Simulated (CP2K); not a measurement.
# Near-edge X-ray absorption of hydrogen cyanide by TDDFT, part 2 of 3

Wanted: line positions and strengths at the C K and N K edges of hydrogen cyanide.

CP2K 2026.2; core excitations of hydrogen cyanide by linear-response TDDFT with core-valence separation.

So far. Step 2 (Geometry): The optimisation converged. Bond lengths (Å): C1–N2 1.160, C–H 1.075. Step 4 (GW2X correction, C K edge): Against PBEh(45%) in aug-cc-pVTZ, the leading line moves by +5.73 eV, to 287.55 eV.

## (6) GW2X correction, N K edge

Level of this step: core excitations by linear-response TDDFT with core-valence separation, all-electron GAPW, PBEh(45%), GW2X correction of the core level (CP2K).

Changed: GW2X switched on. The orbitals of the earlier run with this functional and basis are copied in, so most of the SCF is skipped.

run.inp reads:

```
&GLOBAL
  PROJECT mol
  RUN_TYPE ENERGY
  PRINT_LEVEL LOW
&END GLOBAL
&FORCE_EVAL
  &DFT
    BASIS_SET_FILE_NAME EMSL_BASIS_SETS
    POTENTIAL_FILE_NAME POTENTIAL
    AUTO_BASIS RI_XAS MEDIUM
    CHARGE 0
    &MGRID
      CUTOFF 300
      REL_CUTOFF 50
      NGRIDS 5
    &END MGRID
    &QS
      METHOD GAPW
    &END QS
    &POISSON
      PERIODIC NONE
      PSOLVER WAVELET
    &END POISSON
    &SCF
      SCF_GUESS RESTART
      EPS_SCF 1.0E-07
      MAX_SCF 60
    &END SCF
    &XC
      &XC_FUNCTIONAL
        &HYB_GGA_XC_PBEH
          _BETA 0.45
        &END HYB_GGA_XC_PBEH
      &END XC_FUNCTIONAL
      &HF
        FRACTION 0.45
        &MEMORY
          MAX_MEMORY 3000
        &END MEMORY
      &END HF
    &END XC
    &XAS_TDP
      &DONOR_STATES
        DEFINE_EXCITED BY_INDEX
        ATOM_LIST 2
        STATE_TYPES 1s
        N_SEARCH 2
        LOCALIZE
      &END DONOR_STATES
      TAMM_DANCOFF T
      N_EXCITED 30
      GRID N 150 200
      &KERNEL
        RI_REGION 3
        &XC_FUNCTIONAL
          &HYB_GGA_XC_PBEH
            _BETA 0.45
          &END HYB_GGA_XC_PBEH
        &END XC_FUNCTIONAL
        &EXACT_EXCHANGE
          FRACTION 0.45
        &END EXACT_EXCHANGE
      &END KERNEL
      &GW2X
      &END GW2X
    &END XAS_TDP
    &LOCALIZE
    &END LOCALIZE
  &END DFT
  &SUBSYS
    &CELL
      ABC 11 11 11
      PERIODIC NONE
    &END CELL
    &TOPOLOGY
      &CENTER_COORDINATES
      &END CENTER_COORDINATES
    &END TOPOLOGY
    &COORD
      C    -0.028384    0.000191    0.000000
      N     1.131371    0.006625   -0.000000
      H    -1.102987   -0.006816    0.000000
    &END COORD
    &KIND C
      BASIS_SET aug-cc-pVTZ
      POTENTIAL ALL
    &END KIND
    &KIND N
      BASIS_SET aug-cc-pVTZ
      POTENTIAL ALL
    &END KIND
    &KIND H
      BASIS_SET aug-cc-pVTZ
      POTENTIAL ALL
    &END KIND
  &END SUBSYS
&END FORCE_EVAL
```

On the command line:

```
$ OMP_NUM_THREADS=2 cp2k.psmp -i run.inp -o run.out
```

Numbers of over 12 decimals in the logs are rounded to 6 here.

The log of the run:

```text
 [... SCF ...]
 Total energy:                                               -93.342922
 [...]
  # Start of calculations for donor state of type 1s for atom   2 of kind N
    The following localized MO(s) have been associated with the donor state(s)
    based on the overlap with the components of a minimal STO basis:
                                             Spin   MO index     overlap(sum)
                                                1          1          1.00593
[...]
4                        0.000449
      Final GW2X shift for this donor MO (eV):   4.047395
    Calculations done:
    First singlet XAS excitation energy (eV):                399.195611
    Ionization potentials for XPS (GW2X):                    405.067449
  !===========================================================================!
  !     End of TDDFPT driven X-rays absorption spectroscopy calculations      !
  !===========================================================================!
 ENERGY| Total FORCE_EVAL ( QS ) energy [hartree]            -92.903120
```

It took 14 s on 2 threads of Arm Neoverse V1, shared host; peak memory 1.3 GiB; 22 s of CPU time.

The closing ENERGY line (-92.903 Ha) differs from the SCF total energy (-93.343 Ha); it is printed after the GW2X step and isn't used here.

Against PBEh(45%) in aug-cc-pVTZ, the leading line moves by +4.05 eV, to 399.20 eV.

| atom | GW2X shift (eV) | core ionisation energy (eV) | leading line (eV) | term value (eV) |
| --- | --- | --- | --- | --- |
| N2 | 4.05 | 405.07 | 399.20 | 5.87 |

## (7) Another functional, C K edge

Changed: functional from PBEh(45%) to PBE0.

run.inp reads:

```
&GLOBAL
  PROJECT mol
  RUN_TYPE ENERGY
  PRINT_LEVEL LOW
&END GLOBAL
&FORCE_EVAL
  &DFT
    BASIS_SET_FILE_NAME EMSL_BASIS_SETS
    POTENTIAL_FILE_NAME POTENTIAL
    AUTO_BASIS RI_XAS MEDIUM
    CHARGE 0
    &MGRID
      CUTOFF 300
      REL_CUTOFF 50
      NGRIDS 5
    &END MGRID
    &QS
      METHOD GAPW
    &END QS
    &POISSON
      PERIODIC NONE
      PSOLVER WAVELET
    &END POISSON
    &SCF
      SCF_GUESS ATOMIC
      EPS_SCF 1.0E-07
      MAX_SCF 60
    &END SCF
    &XC
      &XC_FUNCTIONAL
        &HYB_GGA_XC_PBEH
        &END HYB_GGA_XC_PBEH
      &END XC_FUNCTIONAL
      &HF
        FRACTION 0.25
        &MEMORY
          MAX_MEMORY 3000
        &END MEMORY
      &END HF
    &END XC
    &XAS_TDP
      &DONOR_STATES
        DEFINE_EXCITED BY_INDEX
        ATOM_LIST 1
        STATE_TYPES 1s
        N_SEARCH 2
        LOCALIZE
      &END DONOR_STATES
      TAMM_DANCOFF T
      N_EXCITED 30
      GRID C 150 200
      &KERNEL
        RI_REGION 3
        &XC_FUNCTIONAL
          &HYB_GGA_XC_PBEH
          &END HYB_GGA_XC_PBEH
        &END XC_FUNCTIONAL
        &EXACT_EXCHANGE
          FRACTION 0.25
        &END EXACT_EXCHANGE
      &END KERNEL
    &END XAS_TDP
    &LOCALIZE
    &END LOCALIZE
  &END DFT
  &SUBSYS
    &CELL
      ABC 11 11 11
      PERIODIC NONE
    &END CELL
    &TOPOLOGY
      &CENTER_COORDINATES
      &END CENTER_COORDINATES
    &END TOPOLOGY
    &COORD
      C    -0.028384    0.000191    0.000000
      N     1.131371    0.006625   -0.000000
      H    -1.102987   -0.006816    0.000000
    &END COORD
    &KIND C
      BASIS_SET aug-cc-pVTZ
      POTENTIAL ALL
    &END KIND
    &KIND N
      BASIS_SET aug-cc-pVTZ
      POTENTIAL ALL
    &END KIND
    &KIND H
      BASIS_SET aug-cc-pVTZ
      POTENTIAL ALL
    &END KIND
  &END SUBSYS
&END FORCE_EVAL
```

The log of the run:

```text
 [... SCF ...]
 Total energy:                                               -93.343051
 [...]
  # Start of calculations for donor state of type 1s for atom   1 of kind C
    The following localized MO(s) have been associated with the donor state(s)
    based on the overlap with the components of a minimal STO basis:
                                             Spin   MO index     overlap(sum)
                                                1          2          1.01295
    The next best overlap for spin 1 is 0.00000 for MO with index    1
    Mulliken population analysis retricted to the associated MO(s) yields:
                                                  Spin  MO index     charge
                                                     1         2      1.015
    Calculations done:
    First singlet XAS excitation energy (eV):                276.563673
  !===========================================================================!
  !     End of TDDFPT driven X-rays absorption spectroscopy calculations      !
  !===========================================================================!
 ENERGY| Total FORCE_EVAL ( QS ) energy [hartree]            -93.343051
```

The job ended after 28 s (2 threads; peak memory 1.3 GiB).

Against PBEh(45%) in aug-cc-pVTZ, the leading line moves by -5.26 eV, to 276.56 eV; the strength of C1's goes from 0.1063 to 0.0793. The next line of C1 over the strength cut lies 1.89 eV higher, against 2.78.

## (8) Another functional, N K edge

Changed: functional from PBEh(45%) to PBEh(60%).

run.inp reads:

```
&GLOBAL
  PROJECT mol
  RUN_TYPE ENERGY
  PRINT_LEVEL LOW
&END GLOBAL
&FORCE_EVAL
  &DFT
    BASIS_SET_FILE_NAME EMSL_BASIS_SETS
    POTENTIAL_FILE_NAME POTENTIAL
    AUTO_BASIS RI_XAS MEDIUM
    CHARGE 0
    &MGRID
      CUTOFF 300
      REL_CUTOFF 50
      NGRIDS 5
    &END MGRID
    &QS
      METHOD GAPW
    &END QS
    &POISSON
      PERIODIC NONE
      PSOLVER WAVELET
    &END POISSON
    &SCF
      SCF_GUESS ATOMIC
      EPS_SCF 1.0E-07
      MAX_SCF 60
    &END SCF
    &XC
      &XC_FUNCTIONAL
        &HYB_GGA_XC_PBEH
          _BETA 0.60
        &END HYB_GGA_XC_PBEH
      &END XC_FUNCTIONAL
      &HF
        FRACTION 0.6
        &MEMORY
          MAX_MEMORY 3000
        &END MEMORY
      &END HF
    &END XC
    &XAS_TDP
      &DONOR_STATES
        DEFINE_EXCITED BY_INDEX
        ATOM_LIST 2
        STATE_TYPES 1s
        N_SEARCH 2
        LOCALIZE
      &END DONOR_STATES
      TAMM_DANCOFF T
      N_EXCITED 30
      GRID N 150 200
      &KERNEL
        RI_REGION 3
        &XC_FUNCTIONAL
          &HYB_GGA_XC_PBEH
            _BETA 0.60
          &END HYB_GGA_XC_PBEH
        &END XC_FUNCTIONAL
        &EXACT_EXCHANGE
          FRACTION 0.6
        &END EXACT_EXCHANGE
      &END KERNEL
    &END XAS_TDP
    &LOCALIZE
    &END LOCALIZE
  &END DFT
  &SUBSYS
    &CELL
      ABC 11 11 11
      PERIODIC NONE
    &END CELL
    &TOPOLOGY
      &CENTER_COORDINATES
      &END CENTER_COORDINATES
    &END TOPOLOGY
    &COORD
      C    -0.028384    0.000191    0.000000
      N     1.131371    0.006625   -0.000000
      H    -1.102987   -0.006816    0.000000
    &END COORD
    &KIND C
      BASIS_SET aug-cc-pVTZ
      POTENTIAL ALL
    &END KIND
    &KIND N
      BASIS_SET aug-cc-pVTZ
      POTENTIAL ALL
    &END KIND
    &KIND H
      BASIS_SET aug-cc-pVTZ
      POTENTIAL ALL
    &END KIND
  &END SUBSYS
&END FORCE_EVAL
```

The log of the run:

```text
 [... SCF ...]
 Total energy:                                               -93.343879
 [...]
  # Start of calculations for donor state of type 1s for atom   2 of kind N
    The following localized MO(s) have been associated with the donor state(s)
    based on the overlap with the components of a minimal STO basis:
                                             Spin   MO index     overlap(sum)
                                                1          1          1.00452
    The next best overlap for spin 1 is 0.00000 for MO with index    1
    Mulliken population analysis retricted to the associated MO(s) yields:
                                                  Spin  MO index     charge
                                                     1         1      1.005
    Calculations done:
    First singlet XAS excitation energy (eV):                399.774805
  !===========================================================================!
  !     End of TDDFPT driven X-rays absorption spectroscopy calculations      !
  !===========================================================================!
 ENERGY| Total FORCE_EVAL ( QS ) energy [hartree]            -93.343879
```

It took 30 s on 2 threads; peak memory 1.3 GiB.

Against PBEh(45%) in aug-cc-pVTZ, the leading line moves by +4.62 eV, to 399.77 eV; the strength of N2's goes from 0.1166 to 0.1334. The next line of N2 over the strength cut lies 5.82 eV higher, against 4.37.

## (9) Another functional, C K edge

Changed: functional from PBEh(45%) to PBE.

run.inp reads:

```
&GLOBAL
  PROJECT mol
  RUN_TYPE ENERGY
  PRINT_LEVEL LOW
&END GLOBAL
&FORCE_EVAL
  &DFT
    BASIS_SET_FILE_NAME EMSL_BASIS_SETS
    POTENTIAL_FILE_NAME POTENTIAL
    AUTO_BASIS RI_XAS MEDIUM
    CHARGE 0
    &MGRID
      CUTOFF 300
      REL_CUTOFF 50
      NGRIDS 5
    &END MGRID
    &QS
      METHOD GAPW
    &END QS
    &POISSON
      PERIODIC NONE
      PSOLVER WAVELET
    &END POISSON
    &SCF
      SCF_GUESS ATOMIC
      EPS_SCF 1.0E-07
      MAX_SCF 60
    &END SCF
    &XC
      &XC_FUNCTIONAL
        &PBE
        &END PBE
      &END XC_FUNCTIONAL
    &END XC
    &XAS_TDP
      &DONOR_STATES
        DEFINE_EXCITED BY_INDEX
        ATOM_LIST 1
        STATE_TYPES 1s
        N_SEARCH 2
        LOCALIZE
      &END DONOR_STATES
      TAMM_DANCOFF T
      N_EXCITED 30
      GRID C 150 200
      &KERNEL
        RI_REGION 3
        &XC_FUNCTIONAL
          &PBE
          &END PBE
        &END XC_FUNCTIONAL
      &END KERNEL
    &END XAS_TDP
    &LOCALIZE
    &END LOCALIZE
  &END DFT
  &SUBSYS
    &CELL
      ABC 11 11 11
      PERIODIC NONE
    &END CELL
    &TOPOLOGY
      &CENTER_COORDINATES
      &END CENTER_COORDINATES
    &END TOPOLOGY
    &COORD
      C    -0.028384    0.000191    0.000000
      N     1.131371    0.006625   -0.000000
      H    -1.102987   -0.006816    0.000000
    &END COORD
    &KIND C
      BASIS_SET aug-cc-pVTZ
      POTENTIAL ALL
    &END KIND
    &KIND N
      BASIS_SET aug-cc-pVTZ
      POTENTIAL ALL
    &END KIND
    &KIND H
      BASIS_SET aug-cc-pVTZ
      POTENTIAL ALL
    &END KIND
  &END SUBSYS
&END FORCE_EVAL
```

The log of the run:

```text
 [... SCF ...]
 Total energy:                                               -93.345589
 [...]
  # Start of calculations for donor state of type 1s for atom   1 of kind C
    The following localized MO(s) have been associated with the donor state(s)
    based on the overlap with the components of a minimal STO basis:
                                             Spin   MO index     overlap(sum)
                                                1          2          1.01753
    The next best overlap for spin 1 is 0.00000 for MO with index    1
    Mulliken population analysis retricted to the associated MO(s) yields:
                                                  Spin  MO index     charge
                                                     1         2      1.020
    Calculations done:
    First singlet XAS excitation energy (eV):                269.706374
  !===========================================================================!
  !     End of TDDFPT driven X-rays absorption spectroscopy calculations      !
  !===========================================================================!
 ENERGY| Total FORCE_EVAL ( QS ) energy [hartree]            -93.345589
```

Run time: 30 s. Hardware: 2 threads; peak memory 0.97 GiB.

Against PBEh(45%) in aug-cc-pVTZ, the leading line moves by -12.11 eV, to 269.71 eV; the strength of C1's goes from 0.1063 to 0.0449. The next line of C1 over the strength cut lies 0.66 eV higher, against 2.78.

[end of part 2 of 3]

[Banner, clock and machine lines of the logs are left out without a mark of their own.]

[Logs are printed without paths, hosts, clocks, repeated set-up lines and the standing remarks that a program may print on its own settings, such as how far it seeks lower states.]

[Hosts, paths, dates, database ids (printed as entryN), source tags and the programs' standing remarks are cut or masked in the printed files.]
